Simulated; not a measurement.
## NaScSO: complex band structure

Wanted: the relaxed cell of NaScSO, its band edges and its decay constants. It is built by putting S for part of the O in the NaScO2 structure of space group R-3m, with the volume rescaled by atomic radii. The parent structure comes from the Materials Project.

Method: r2SCAN DFT, plane waves, PAW files, in the first sound run; inputs show where later runs differ.

Most raw output is cut from this account.

The structure was built from a prototype and need not be the compound's stable phase.

## (1) Set-up

It takes space group R3m (No. 160, trigonal). The conventional cell has a = 3.285 Å, b = 3.285 Å, c = 16.793 Å, α = 90.00°, β = 90.00°, γ = 120.00°. Nearest to Na lie 3 S at 2.51 Å and 3 O at 2.51 Å. Sc has 3 O at 2.22 Å and 3 S at 2.22 Å nearest. Nearest to S lie 3 Sc at 2.22 Å and 3 Na at 2.51 Å. Nearest to O lie 3 Sc at 2.22 Å and 3 Na at 2.51 Å. It derives from NaScO2. S for part of the O in the NaScO2 structure of space group R-3m. Farther neighbours and most contacts between anions are not listed.

## (2) Cell and atoms at rest

The substituted atoms don't fit the parent's cell, so cell and atoms relax together. A small smearing keeps the run stable in case the gap closes on the way.

The input, input.yaml:

```yaml
crystal:
  lattice:
    - [1.6424071026, 0.9482441828, 5.5976009235]
    - [-1.6424071026, 0.9482441828, 5.5976009235]
    - [0.0, -1.8964883656, 5.5976009235]
  atoms:
    - { symbol: Na, position: [0.5, 0.5, 0.5] }
    - { symbol: Sc, position: [0.0, 0.0, 0.0] }
    - { symbol: S, position: [0.73536121, 0.73536121, 0.73536121] }
    - { symbol: O, position: [0.26463879, 0.26463879, 0.26463879] }
kpoints:
  mp_grid: { grid: [8, 8, 8] }
scf:
  occupations: { method: gaussian, width: 0.03 }
hamiltonian:
  xc: r2scan
output:
  forces: true
  stress: true
relax:
  f_tol: 0.02
  max_steps: 60
  cell: {}
```

Launch:

```sh
$ dft run input.yaml --threads 2 --pin off --max-ram 4096MiB --backend cpu --events-out ev --progress --plain --runs-dir out
```

Run time: 85 s. Hardware: 2 threads of Arm Neoverse V1, shared host; peak memory 0.59 GiB; 2.8 min of CPU time.

Relaxation path:

```tsv
step	energy less that of the first step (eV)	largest force component (eV/Å)	pressure (GPa)	volume (Å³)
1	0.0000	7.8860	33.11	52.31
2	-1.8558	1.5303	9.59	56.75
3	-2.0276	0.2279	3.05	59.44
4	-2.0564	0.0827	-0.29	62.02
5	-2.0580	0.0339	-0.10	61.96
6	-2.0581	0.0210	-0.06	62.01
7	-2.0581	0.0095	0.00	61.98
8*	-2.0627	0.0088	0.05	61.98
9	-2.0627	0.0007	0.00	62.02
10*	-2.0627	0.0008	0.00	62.02
```

Relaxation steps marked * repeat the geometry before them on a plane-wave basis chosen anew for their cell, so energy and pressure can jump there.

Forces are held to the 6 operations that the run works with; a distortion that breaks them can't arise in this run.

```tsv
conventional cell, symmetrised	before	after	change
a (Å)	3.285	3.433	+4.5 %
b (Å)	3.285	3.433	+4.5 %
c (Å)	16.793	18.233	+8.6 %
volume (Å³/atom)	13.08	15.50	+18.6 %
```

The atoms that moved most (Å, as changes of fractional coordinates times the final cell):

```tsv
atom	dx	dy	dz	length
Sc2	0.000	0.000	-0.255	0.255
Na1	0.000	0.000	0.148	0.148
S3	0.000	0.000	0.073	0.073
O4	0.000	0.000	0.034	0.034
```

Final coordinates:

```xyz
4
Lattice="1.7163 0.9909 6.0775 -1.7163 0.9909 6.0775 0.0000 -1.9819 6.0775" Properties=species:S:1:pos:R:3 pbc="T T T"
Na    0.0000    0.0000    9.2648
Sc    0.0000    0.0000   -0.2555
S     0.0000    0.0000   13.4802
O     0.0000    0.0000    4.8594
```

Numbers from this step:

```yaml
free_energy: -5110.6942 eV
fermi_energy: 8.560 eV
pressure: 0.002817 GPa
```

The largest force component on a free atom ends at 8.2e-4 eV/Å.

## (3) Band edges

The energy window and the wavevectors of the next steps follow from the band edges, so these are searched first, off the mesh as well.

The input, input.yaml:

```yaml
crystal:
  lattice:
    - [1.7163392123, 0.9909289062, 6.0775339707]
    - [-1.7163392123, 0.9909289062, 6.0775339707]
    - [0.0, -1.9818578125, 6.0775339707]
  atoms:
    - { symbol: Na, position: [0.5081437483, 0.5081437483, 0.5081437483] }
    - { symbol: Sc, position: [-0.0140124486, -0.0140124486, -0.0140124486] }
    - { symbol: S, position: [0.7393440577, 0.7393440577, 0.7393440577] }
    - { symbol: O, position: [0.2665246426, 0.2665246426, 0.2665246426] }
kpoints:
  mp_grid: { grid: [8, 8, 8] }
  band_path: { path: [VBM, CBM], npoints: 30 }
scf:
  occupations: { method: fixed }
hamiltonian:
  xc: r2scan
output:
  eigenvalues: true
  write_potential: true
  write_density: true
  volumetric_format: npy
```

It took 23 s on 2 threads; peak memory 0.53 GiB.

Numbers from this step:

```
Fermi energy        : 7.465 eV
gap on the k-mesh   : 2.189 eV
gap on path         : 2.189 eV, by band count; negative where bands overlap
direct gap on path  : 2.940 eV
edge places on path : 0, 1.112 1/A along the path
```

Electronic bands along the path, in eV, zero at the Fermi level (highest filled level under fixed occupations); v1 is the highest filled band, c1 the lowest empty one:

```tsv
point	v4	v3	v2	v1	c1	c2	c3	c4
VBM	-3.61	-1.68	0.00	0.00	2.94	3.03	3.03	3.71
halfway	-3.47	-2.54	-1.56	-0.70	2.67	3.71	3.76	4.68
CBM	-3.39	-2.78	-2.08	-1.13	2.19	3.94	4.22	5.37
```

The searched edges give 2.19 eV, as on the mesh.

## (4) Decaying states in the gap, plane (110), k-mesh 14×14×14

This step: r2SCAN DFT, plane waves, PAW files; complex bands by layer matching along the plane's normal.

The same crystal is laid in a cell whose first two vectors span the (110) plane (indices of the standard conventional cell, whose axes can be ordered otherwise than in the bulk input). At fixed energy and wavevector in the plane the solver finds all kz, real and complex. A few wavevectors are listed, (0, 0) and (-0.5, -0.5) in units of the plane's reciprocal vectors; the slowest state needn't be among them.

The input, input.yaml:

```yaml
crystal:
  lattice:
    - [6.392509644, 0.0, 0.0]
    - [-1.843295016, 5.65261948, 0.0]
    - [-0.921647508, 2.82630974, 1.716339212]
  atoms:
    - { symbol: Na, position: [0.5244312449, 0.5081437483, 0.0] }
    - { symbol: Sc, position: [0.9579626542, 0.9859875514, 0.0] }
    - { symbol: S, position: [0.2180321731, 0.7393440577, 0.0] }
    - { symbol: O, position: [0.7995739278, 0.2665246426, 0.0] }
kpoints:
  mp_grid: { grid: [14, 14, 14] }
scf:
  occupations: { method: fixed }
hamiltonian:
  xc: r2scan
output:
  eigenvalues: true
  transmission:
    leads: [[0, 0]]
    kpoints: [[0.0, 0.0], [-0.5, -0.5]]
    e_range: [-1.0, 3.19]
    de: 0.07
```

Run time: 3.1 min. Hardware: 2 threads; peak memory 1.4 GiB.

This step gave:

| Quantity | Value |
| --- | --- |
| free energy | -5110.6945 eV |
| level to which the leads are filled | 1.095 eV from the Fermi level |
| decay constant at the filling level, zone centre | 0.2284 Å⁻¹ |
| decay constant at the filling level, slowest listed point | 0.2284 Å⁻¹ |

K parallel (0, 0); values up to 1.5 1/Å, a degenerate pair printed once or twice; energies at which all values exceed this have no row. Table of Im kz of the slowest decaying states by energy, zero at the highest filled level on the SCF mesh:

```tsv
energy (eV)	decay 1 (Å⁻¹)	decay 2 (Å⁻¹)	decay 3 (Å⁻¹)	decay 4 (Å⁻¹)
-1.00	0.105	0.361	0.488	0.669
-0.79	0.162	0.410	0.506	0.669
-0.58	0.197	0.449	0.521	0.668
-0.37	0.222	0.480	0.531	0.666
-0.16	0.241	0.507	0.539	0.662
-0.02	0.251	0.522	0.542	0.659
0.05	0.0586	0.108	0.255	0.529
0.26	0.129	0.243	0.264	0.546
0.47	0.167	0.270	0.324	0.546
0.68	0.194	0.272	0.398	0.544
0.89	0.214	0.271	0.475	0.539
1.10	0.228	0.265	0.470	0.532
1.24	0.236	0.259	0.465	0.526
1.45	0.244	0.245	0.454	0.516
1.66	0.222	0.248	0.440	0.503
1.87	0.185	0.249	0.421	0.488
2.08	0.117	0.246	0.397	0.470
2.29	0.238	0.364	0.450	0.467
2.50	0.223	0.317	0.416	0.428
2.71	0.196	0.239	0.339	0.405
2.92	0.137	0.167	0.387	0.513
3.13	0.272	0.373	0.413	0.461
```

K parallel (0, 0). The Re kz of states that move upwards by energy, zero at the highest filled level on the SCF mesh:

```tsv
energy (eV)	channel 1 (Å⁻¹)	channel 2 (Å⁻¹)	channel 3 (Å⁻¹)	channel 4 (Å⁻¹)
-1.00	-0.549	-0.324	-	-
-0.79	-0.474	-0.272	-	-
-0.58	-0.395	-0.222	-	-
-0.37	-0.307	-0.171	-	-
-0.16	-0.197	-0.108	-	-
-0.02	-0.0686	-0.0372	-	-
0.05	-	-	-	-
0.26	-	-	-	-
0.47	-	-	-	-
0.68	-	-	-	-
0.89	-	-	-	-
1.10	-	-	-	-
1.24	-	-	-	-
1.45	-	-	-	-
1.66	-	-	-	-
1.87	-	-	-	-
2.08	-	-	-	-
2.29	-1.71	-	-	-
2.50	-1.59	-	-	-
2.71	-1.48	-	-	-
2.92	-1.37	-0.0654	0.311	-
3.13	-1.24	0.101	0.166	0.986
```

K parallel (-0.5, -0.5); values up to 1.5 1/Å, a degenerate pair printed once or twice; energies at which all values exceed this have no row. The Im kz of the slowest decaying states by energy, zero at the highest filled level on the SCF mesh:

```tsv
energy (eV)	decay 1 (Å⁻¹)	decay 2 (Å⁻¹)	decay 3 (Å⁻¹)	decay 4 (Å⁻¹)
-1.00	0.248	0.423	0.535	1.00
-0.79	0.357	0.455	0.550	0.998
-0.58	0.119	0.416	0.479	0.561
-0.37	0.177	0.454	0.498	0.571
-0.16	0.212	0.478	0.511	0.579
-0.02	0.229	0.489	0.519	0.584
0.05	0.236	0.492	0.522	0.587
0.26	0.253	0.499	0.529	0.594
0.47	0.266	0.498	0.534	0.601
0.68	0.274	0.491	0.536	0.606
0.89	0.279	0.478	0.536	0.611
1.10	0.280	0.458	0.534	0.615
1.24	0.279	0.441	0.531	0.617
1.45	0.274	0.407	0.526	0.619
1.66	0.265	0.361	0.518	0.620
1.87	0.250	0.295	0.508	0.620
2.08	0.182	0.227	0.496	0.604
2.29	0.187	0.481	0.559	0.617
2.50	0.0961	0.465	0.510	0.614
2.71	0.447	0.455	0.610	0.766
2.92	0.157	0.393	0.427	0.606
3.13	0.192	0.321	0.404	0.601
```

At the listed wavevectors the last open channel is at -0.02 eV and the next at +2.22 eV on the grid. At +1.10 eV, the grid energy nearest the filling level (the middle of the gap on the SCF mesh), the slowest state at the listed wavevectors decays with κ = 0.228 Å⁻¹, its amplitude falling by e over 4.4 Å. Through 1 nm of this crystal that state's transmission falls by exp(−2 × 0.228 Å⁻¹ × 10 Å) = 0.010.

## (5) Decaying states in the gap, plane (101), k-mesh 8×8×8

The same for the (101) plane, at (0, 0), (-0.5, 0) and (0, -0.5), to see how the decay depends on direction.

The input, input.yaml:

```yaml
crystal:
  lattice:
    - [6.392509644, 0.0, 0.0]
    - [0.921647508, 3.306636817, 0.0]
    - [0.921647508, 1.524874588, 2.934042353]
  atoms:
    - { symbol: Na, position: [0.5244312449, 0.4918562517, 0.4918562517] }
    - { symbol: Sc, position: [0.9579626542, 0.0140124486, 0.0140124486] }
    - { symbol: S, position: [0.2180321731, 0.2606559423, 0.2606559423] }
    - { symbol: O, position: [0.7995739278, 0.7334753574, 0.7334753574] }
kpoints:
  mp_grid: { grid: [8, 8, 8] }
scf:
  occupations: { method: fixed }
hamiltonian:
  xc: r2scan
output:
  eigenvalues: true
  transmission:
    leads: [[0, 0]]
    kpoints: [[0.0, 0.0], [-0.5, 0.0], [0.0, -0.5]]
    e_range: [-1.0, 3.19]
    de: 0.07
```

Elapsed: 55 s, on 2 threads; peak memory 0.74 GiB.

This step gave:

```
free energy                                               : -5110.6942 eV
level to which the leads are filled                       : 1.094 eV from the Fermi level
decay constant at the filling level, zone centre          : 0.2375 Å⁻¹
decay constant at the filling level, slowest listed point : 0.2375 Å⁻¹
```

K parallel (0, 0); values up to 1.5 1/Å, a degenerate pair printed once or twice; energies at which all values exceed this have no row. The Im kz of the slowest decaying states by energy, zero at the highest filled level on the SCF mesh:

```tsv
energy (eV)	decay 1 (Å⁻¹)	decay 2 (Å⁻¹)	decay 3 (Å⁻¹)	decay 4 (Å⁻¹)
-1.0000	0.371	0.568	0.814	1.01
-0.7200	0.428	0.585	0.777	1.02
-0.5100	0.460	0.595	0.751	1.02
-0.2300	0.493	0.606	0.716	1.02
-0.0200	0.511	0.612	0.690	1.01
0.2600	0.131	0.231	0.529	0.617
0.4700	0.171	0.292	0.539	0.620
0.7500	0.207	0.340	0.547	0.599
1.0300	0.232	0.368	0.550	0.565
1.2400	0.246	0.378	0.538	0.550
1.5200	0.260	0.382	0.499	0.548
1.7300	0.266	0.377	0.467	0.545
2.0100	0.272	0.361	0.416	0.541
2.2200	0.276	0.339	0.368	0.486
2.5000	0.127	0.282	0.295	0.517
2.7800	0.212	0.218	0.470	0.617
2.9900	0.0406	0.0916	0.252	0.422
```

K parallel (-0.5, 0); values up to 1.5 1/Å, a degenerate pair printed once or twice; energies at which all values exceed this have no row. Table of Im kz of the slowest decaying states by energy, zero at the highest filled level on the SCF mesh:

```tsv
energy (eV)	decay 1 (Å⁻¹)	decay 2 (Å⁻¹)	decay 3 (Å⁻¹)	decay 4 (Å⁻¹)
-1.00	0.393	0.556	0.929	1.01
-0.79	0.420	0.567	0.911	1.01
-0.58	0.442	0.575	0.893	1.01
-0.37	0.459	0.582	0.873	1.01
-0.16	0.473	0.585	0.852	1.01
-0.02	0.0418	0.0777	0.480	0.587
0.05	0.0815	0.150	0.484	0.587
0.26	0.142	0.254	0.492	0.586
0.47	0.180	0.310	0.498	0.584
0.68	0.207	0.347	0.502	0.578
0.89	0.228	0.371	0.504	0.570
1.10	0.244	0.386	0.503	0.558
1.24	0.252	0.392	0.502	0.547
1.45	0.262	0.395	0.497	0.524
1.66	0.268	0.392	0.488	0.490
1.87	0.271	0.383	0.425	0.483
2.08	0.271	0.280	0.367	0.482
2.29	0.266	0.342	0.503	0.517
2.50	0.257	0.306	0.473	0.527
2.71	0.240	0.253	0.424	0.540
2.92	0.162	0.217	0.375	0.542
3.13	0.0848	0.236	0.329	0.537
```

K parallel (-0.5, 0). The Re kz of states that move upwards by energy, zero at the highest filled level on the SCF mesh:

```tsv
energy (eV)	channel 1 (Å⁻¹)	channel 2 (Å⁻¹)
-1.00	-0.683	-0.218
-0.79	-0.500	-0.174
-0.58	-0.363	-0.129
-0.44	-0.279	-0.0953
-0.23	-0.147	-0.0357
-0.02	-	-
0.19	-	-
0.40	-	-
0.54	-	-
0.75	-	-
0.96	-	-
1.17	-	-
1.38	-	-
1.59	-	-
1.73	-	-
1.94	-	-
2.15	-	-
2.36	-0.616	-
2.57	-0.429	-
2.71	-0.317	-
2.92	-0.121	-
3.13	0.231	-
```

K parallel (0, -0.5); values up to 1.5 1/Å, a degenerate pair printed once or twice; energies at which all values exceed this have no row. The Im kz of the slowest decaying states by energy, zero at the highest filled level on the SCF mesh:

```tsv
energy (eV)	decay 1 (Å⁻¹)	decay 2 (Å⁻¹)	decay 3 (Å⁻¹)	decay 4 (Å⁻¹)
-1.0000	0.124	0.125	0.583	0.689
-0.7200	0.207	0.214	0.601	0.700
-0.5100	0.243	0.253	0.610	0.706
-0.2300	0.275	0.290	0.617	0.713
-0.0200	0.292	0.310	0.619	0.716
0.2600	0.307	0.328	0.618	0.719
0.4700	0.312	0.337	0.614	0.721
0.7500	0.314	0.344	0.606	0.722
1.0300	0.307	0.343	0.595	0.723
1.2400	0.295	0.339	0.584	0.724
1.5200	0.269	0.325	0.566	0.724
1.7300	0.238	0.307	0.550	0.725
2.0100	0.162	0.269	0.524	0.726
2.2200	0.221	0.501	0.728	0.856
2.5000	0.0524	0.465	0.728	0.810
2.7800	0.420	0.726	0.760	0.850
2.9900	0.120	0.380	0.719	0.723
```

At the listed wavevectors the last open channel is at -0.02 eV and the next at +2.22 eV on the grid. At +1.10 eV, the grid energy nearest the filling level (the middle of the gap on the SCF mesh), the slowest state at the listed wavevectors decays with κ = 0.237 Å⁻¹, its amplitude falling by e over 4.2 Å; the first such run, plane (110), gave 0.228 Å⁻¹.

## (6) Band edges at another level, cutoff 420 eV

This step: PBE DFT, plane waves, PAW files.

The edges again with PBE, at the same atoms. Against that run the cutoff is 420 eV against 500.

The input, input.yaml:

```yaml
crystal:
  lattice:
    - [1.7163392123, 0.9909289062, 6.0775339707]
    - [-1.7163392123, 0.9909289062, 6.0775339707]
    - [0.0, -1.9818578125, 6.0775339707]
  atoms:
    - { symbol: Na, position: [0.5081437483, 0.5081437483, 0.5081437483] }
    - { symbol: Sc, position: [-0.0140124486, -0.0140124486, -0.0140124486] }
    - { symbol: S, position: [0.7393440577, 0.7393440577, 0.7393440577] }
    - { symbol: O, position: [0.2665246426, 0.2665246426, 0.2665246426] }
kpoints:
  mp_grid: { grid: [8, 8, 8] }
  band_path: { path: [VBM, CBM], npoints: 30 }
scf:
  occupations: { method: fixed }
hamiltonian:
  xc: pbe
output:
  eigenvalues: true
```

The job ended after 8.8 s (2 threads; peak memory 0.38 GiB; 17 s of CPU time).

This step gave:

| Item | Value |
| --- | --- |
| free energy | -5097.9390 eV |
| Fermi energy | 7.690 eV |
| gap on the k-mesh | 1.834 eV |
| gap on path | 1.834 eV, by band count; negative where bands overlap |
| direct gap on path | 2.475 eV |

The electronic bands at the labelled points (eV, zero at the Fermi level (highest filled level under fixed occupations); v1 is the highest filled band, c1 the lowest empty one):

```tsv
point	v4	v3	v2	v1	c1	c2	c3	c4
VBM	-3.46	-1.60	0.00	0.00	2.47	2.66	2.66	3.23
halfway	-3.32	-2.49	-1.50	-0.69	2.30	3.32	3.37	4.21
CBM	-3.23	-2.68	-2.00	-1.10	1.83	3.54	3.82	5.00
```

The searched edges give 1.83 eV, as on the mesh.

## (7) Complex bands at another level, cutoff 420 eV

This step: PBE DFT, plane waves, PAW files; complex bands by layer matching along the plane's normal.

The complex bands at that level, over its own gap, at (0, 0) and (-0.5, -0.5).

The input, input.yaml:

```yaml
crystal:
  lattice:
    - [6.392509644, 0.0, 0.0]
    - [-1.843295016, 5.65261948, 0.0]
    - [-0.921647508, 2.82630974, 1.716339212]
  atoms:
    - { symbol: Na, position: [0.5244312449, 0.5081437483, 0.0] }
    - { symbol: Sc, position: [0.9579626542, 0.9859875514, 0.0] }
    - { symbol: S, position: [0.2180321731, 0.7393440577, 0.0] }
    - { symbol: O, position: [0.7995739278, 0.2665246426, 0.0] }
kpoints:
  mp_grid: { grid: [14, 14, 14] }
scf:
  occupations: { method: fixed }
hamiltonian:
  xc: pbe
output:
  eigenvalues: true
  transmission:
    leads: [[0, 0]]
    kpoints: [[0.0, 0.0], [-0.5, -0.5]]
    e_range: [-1.0, 2.83]
    de: 0.06
```

Run time: 1.8 min. Hardware: 2 threads; peak memory 1 GiB; 3.6 min of CPU time.

Numbers from this step:

```
free energy                                               : -5097.9393 eV
Fermi energy                                              : 7.689 eV
gap on the k-mesh                                         : 1.835 eV
level to which the leads are filled                       : 0.9176 eV from the Fermi level
decay constant at the filling level, zone centre          : 0.2067 Å⁻¹
decay constant at the filling level, slowest listed point : 0.2067 Å⁻¹
```

K parallel (0, 0); values up to 1.5 1/Å, a degenerate pair printed once or twice; energies at which all values exceed this have no row. The Im kz of the slowest decaying states by energy, zero at the highest filled level on the SCF mesh:

```tsv
energy (eV)	decay 1 (Å⁻¹)	decay 2 (Å⁻¹)	decay 3 (Å⁻¹)	decay 4 (Å⁻¹)
-1.00	0.0909	0.337	0.472	0.646
-0.82	0.146	0.385	0.490	0.646
-0.70	0.170	0.411	0.499	0.645
-0.52	0.197	0.444	0.510	0.643
-0.40	0.211	0.463	0.516	0.642
-0.22	0.227	0.488	0.523	0.638
-0.10	0.236	0.503	0.526	0.635
0.02	0.0365	0.0681	0.243	0.516
0.08	0.0720	0.135	0.246	0.522
0.20	0.111	0.211	0.250	0.530
0.38	0.148	0.254	0.289	0.530
0.50	0.166	0.255	0.332	0.528
0.68	0.187	0.254	0.408	0.481
0.80	0.198	0.252	0.443	0.521
0.98	0.210	0.244	0.438	0.514
1.10	0.217	0.236	0.433	0.508
1.28	0.219	0.224	0.422	0.498
1.40	0.203	0.226	0.413	0.490
1.58	0.167	0.227	0.397	0.476
1.70	0.127	0.226	0.383	0.466
1.88	0.221	0.357	0.449	0.469
2.00	0.214	0.334	0.436	0.443
2.18	0.199	0.288	0.395	0.417
2.30	0.183	0.242	0.351	0.404
2.48	0.0745	0.142	0.244	0.387
2.60	0.0904	0.0988	0.102	0.378
2.78	0.272	0.357	0.367	0.444
```

K parallel (0, 0). The Re kz of states that move upwards by energy, zero at the highest filled level on the SCF mesh:

```tsv
energy (eV)	channel 1 (Å⁻¹)	channel 2 (Å⁻¹)	channel 3 (Å⁻¹)	channel 4 (Å⁻¹)
-1.00	-0.551	-0.324	-	-
-0.82	-0.485	-0.277	-	-
-0.70	-0.441	-0.248	-	-
-0.52	-0.370	-0.205	-	-
-0.40	-0.319	-0.176	-	-
-0.22	-0.231	-0.126	-	-
-0.10	-0.154	-0.0830	-	-
0.02	-	-	-	-
0.08	-	-	-	-
0.20	-	-	-	-
0.38	-	-	-	-
0.50	-	-	-	-
0.68	-	-	-	-
0.80	-	-	-	-
0.98	-	-	-	-
1.10	-	-	-	-
1.28	-	-	-	-
1.40	-	-	-	-
1.58	-	-	-	-
1.70	-	-	-	-
1.88	-1.75	-	-	-
2.00	-1.67	-	-	-
2.18	-1.57	-	-	-
2.30	-1.51	-	-	-
2.48	-1.41	0.150	-	-
2.60	-1.34	0.777	-	-
2.78	-1.22	0.138	0.192	1.01
```

(Part 1 of 2 ends here.)

[Logs are printed without paths, hosts, clocks, repeated set-up lines and the standing remarks that a program may print on its own settings, such as how far it seeks lower states.]

[Hosts, paths, dates, database ids (printed as entryN), source tags and the programs' standing remarks are cut or masked in the printed files.]
